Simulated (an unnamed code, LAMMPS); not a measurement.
# How settings change the result for Li+ FSI- in ethylene carbonate and dimethoxyethane at 300 K (182 atoms), part 2 of 2

Aim: see how far forces, energy, pressure and gap of Li+ FSI- in ethylene carbonate and dimethoxyethane at 300 K (182 atoms) move when the settings change, and what each change costs. A setting counts as converged where the r.m.s. difference of forces stays under 1 % of the r.m.s. force.

unnamed code; Kohn-Sham DFT, PBE+D4, PAW (set soft_2), plane waves.

The cell: 46 C, 36 O, 94 H, 1 N, 2 S, 2 F and 1 Li. The network of contacts between molecules at the start is that of the classical potential that made the cell. The density was typed from a rule of thumb and may lie off the real one at this temperature. The Brillouin zone is sampled at Γ only, in a cell whose shortest periodic width is 13 Å.

So far. Step 8 (Support functions high): The refusal is over memory: the job needs 18.33 GiB where 15.50 GiB were allowed.

## 10. The reference in detail (continued)

Valence density in the ab plane at fractional z = 0.233, with atoms of C and H and O and S and F within 0.2 Å of it. It is the smooth field of the valence electrons, not physical close to the nuclei.

Ten steps, logarithmic in the rise over the least value, from '0' (0.00 × 1e0 e/Å³) to '9' (9.60 × 1e0 e/Å³), each cell a mean:
```
532124653100000000135642000011222245
431012432000000000001110000000000124
110000110000000000000000000001100011
000000000000000000000000000000000000
012210000000000000000000000000000000
135531000000000000000000001111110000
135531100000000000000001233344431000
012221111100000001100012555556542100
011233444310000001110002345554432100
011346665420000000000000112333333100
001246654210000000000000001236775310
000135543100000000000000000147897410
001235553100000000000000000024664200
001345654210000001234310000001221000
001233433100000002467631000000000000
000001111221000002467631000000000000
000000012332100001234320000000000000
000000001221000000111110000000000000
000000000000000012222211000000000000
001100000000001124454321000000233210
134431112100012345444421000002466421
468864445421124555555531000013566543
568866666421023443457874100124666655
555455664210001211259984100124455555
```
Columns run along a (12.7 Å), rows up along b (12.7 Å). Atoms in or near the plane, at fractional coordinates: C at (0.88, 0.06), C at (0.17, 0.03), H at (0.88, 0.15), H at (0.24, 0.08), C at (0.16, 0.58), H at (0.07, 0.75), O at (0.85, 0.52), H at (0.68, 0.68), S at (0.53, 0.13), F at (0.59, 0.02).

ELF in the ab plane at fractional z = 0.233, with atoms of C and H and O and S and F within 0.2 Å of it. It is the smooth field of the valence electrons, not physical close to the nuclei.

Ten even steps from '0' (0.00 × 1e-1) to '9' (9.97 × 1e-1), each cell a mean:
```
961038998400000000267775200023321369
993028999610000000013321000001000289
851003565300000000000000000145410048
000000000000000000000000000012210000
368741000000000000000000000000000000
899984100000000000000000221100111001
699973000000000000000017986334554100
023210013541000001000029998467664100
001123479993000000000017997554321000
011254479993000000000001333321122200
000255356530000000000000000135667520
000157863000000000000000000157558740
013445675100000000012210000047888730
048876797200000002567752000014665300
027865774000000025888875200000000000
001221111354200025888874100000000000
000000027999600002455531000000000001
100000049999500000000000000000000012
000000002442000012321111100000232100
024520000000001125554322100004999720
168861158730045555213421000015999840
377774599971168776335531000135777752
576585379971057764257676300589843786
555455456420014430267687400589976775
```
Columns run along a (12.7 Å), rows up along b (12.7 Å). Atoms in or near the plane, at fractional coordinates: C at (0.88, 0.06), C at (0.17, 0.03), H at (0.88, 0.15), H at (0.24, 0.08), C at (0.16, 0.58), H at (0.07, 0.75), O at (0.85, 0.52), H at (0.68, 0.68), S at (0.53, 0.13), F at (0.59, 0.02).

Mean Löwdin charges: C -0.02, F -0.41, H +0.19, Li +0.78, N -0.83, O -0.38 e (they miss 1.5 % of the electrons, so they add up to more than the cell's charge).

## 11. Distances and neighbours

These statistics describe the geometry on which the runs were made.

Density 1.1 g/cm³, 11.17 Å³ an atom.

g(r), total and by pair (bins of 0.2 Å):

```csv
r (Å),total,H-H,H-C,H-O,H-F,H-S,H-Li
1.00,2.62,0.00,10.00,0.00,0.00,0.00,0.00
1.20,1.46,0.00,4.87,0.00,0.00,0.00,0.00
1.40,1.39,0.00,0.00,0.00,0.00,0.00,0.00
1.60,0.49,0.59,0.00,0.00,0.00,0.00,0.00
1.80,0.91,3.34,0.00,0.00,0.00,0.00,0.00
2.00,1.07,0.18,0.44,4.27,0.00,0.00,0.00
2.20,1.17,0.79,1.61,1.10,0.00,0.00,0.00
2.40,0.93,1.31,0.42,0.45,0.77,0.00,0.00
2.60,0.84,0.96,1.00,1.19,0.68,0.00,1.20
2.80,0.76,1.06,0.67,1.20,0.00,0.00,0.00
3.00,0.74,0.89,0.82,0.69,1.46,0.47,2.92
3.20,0.90,0.74,1.20,1.00,1.27,1.25,2.48
3.40,0.80,0.94,0.84,0.90,0.00,0.00,2.29
3.60,0.81,0.78,0.78,0.61,1.32,0.95,1.36
3.80,0.99,1.10,1.02,1.07,1.49,1.78,1.72
4.00,1.04,0.96,1.15,0.87,1.08,1.62,2.14
4.20,1.04,0.92,1.08,1.14,0.98,0.99,0.51
4.40,1.03,1.14,1.01,1.09,0.87,1.80,0.44
4.60,1.02,1.02,0.95,1.08,1.03,0.41,0.80
4.80,1.08,1.06,1.05,1.18,0.94,1.11,0.39
5.00,1.04,0.99,1.04,1.02,1.38,1.39,1.36
5.20,1.08,0.99,1.03,1.06,1.27,1.72,1.27
5.40,1.03,1.03,1.13,0.98,0.74,0.74,0.30
5.60,1.04,1.03,1.04,1.03,0.83,0.55,0.54
5.80,1.00,0.90,0.96,0.87,0.91,1.42,1.79
6.00,0.97,0.93,0.91,0.95,0.95,1.78,0.48
6.20,1.02,0.96,0.96,1.05,1.34,1.23,0.67
```

The surroundings of S178, which bears the longest force, nearest first, numbered as they follow in the input and with coordinates relative to it.

```csv
atom,x,y,z,distance (Å),Löwdin charge (e),Fx,Fy,Fz (eV/Å)
S178,0.00,0.00,0.00,0.00,2.41,0.72,4.59,-0.51
O179,0.58,0.61,-1.18,1.45,-0.74,0.77,-0.89,0.41
O180,-0.14,0.91,1.14,1.47,-0.74,0.15,-0.97,-0.43
N173,0.51,-1.44,0.29,1.55,-0.83,-0.36,-1.42,0.56
F181,-1.46,-0.21,-0.50,1.56,-0.41,-1.86,-0.41,-0.24
S174,-0.51,-2.12,1.34,2.56,2.34,-0.70,-1.79,3.84
O175,-0.56,-1.61,2.72,3.21,-0.73,0.11,1.03,-1.35
H77,3.01,-0.82,-0.79,3.22,0.20,0.07,-0.72,0.84
O176,-1.77,-2.67,0.87,3.32,-0.71,-0.04,0.71,-1.21
```

## 12. Outcome

* free energy per atom: -205.8322 eV/atom
* pressure: 1.572 GPa
* r.m.s. force component: 0.9736 eV/Å
* gap (highest filled to lowest empty level): 3.83 eV
* wall time of the 4 DFT runs: 3.2 min

Tightening the reference moves its forces by 0.54 % with a cutoff of 600 eV, within the tolerance. No finished run tests a denser k-mesh on its own, so convergence there is open. Of the other numerical variants, support functions medium (0.60 %) stays within 1 % of the reference; cutoff 350 eV (2.6 %) lies over 1 %. At 182 atoms the run with support functions medium takes roughly 4.9 times the time of plane waves (whose run also made extra analyses, so the like-for-like ratio is larger), in 15 SCF cycles against 11. In energy the support functions at preset levels lie below plane waves at 420 eV. Their grid holds more waves than that cutoff, so part of the difference is likely the reference's own basis error.

Filled and empty levels are parted by 3.83 eV (at Γ alone); a semilocal functional tends to put such gaps too low. In a disordered cell it changes from sample to sample and from frame to frame.

What to keep in mind: The force components of 0.97 eV/Å r.m.s. come partly from thermal motion and partly from the difference between the classical potential and DFT, above all in bond lengths inside molecules. The pressure of 1.6 GPa is that of one thermal frame, in which the classical model's bond lengths enter as well as the volume, without the kinetic term and with the strain of bonds inside molecules.

Wall times in the study that this comes from, which may hold more runs than are used here (LiH94C46S2NO36F2, 182 atoms), on shared hosts:

| program | run | level | k-mesh | cutoff | hardware | wall time |
| --- | --- | --- | --- | --- | --- | --- |
| unnamed code | SCF and DOS | PBE+D4 | 1×1×1 | 420 eV | 8 threads of Arm Neoverse V2 | 23 s |
| unnamed code | SCF and DOS | PBE+D4 | 1×1×1 | 350 eV | 8 threads of Arm Neoverse V2 | 18 s |
| unnamed code | SCF and DOS | PBE+D4, medium-accuracy support functions | 1×1×1 | 631 eV | 8 threads of Arm Neoverse V2 | 1.9 min |
| unnamed code | SCF and DOS | PBE+D4 | 1×1×1 | 600 eV | 8 threads of Arm Neoverse V2 | 35 s |

[Logs are printed without paths, hosts, clocks, repeated set-up lines and the standing remarks that a program may print on its own settings, such as how far it seeks lower states.]

[Hosts, paths, dates, database ids (printed as entryN), source tags and the programs' standing remarks are cut or masked in the printed files.]
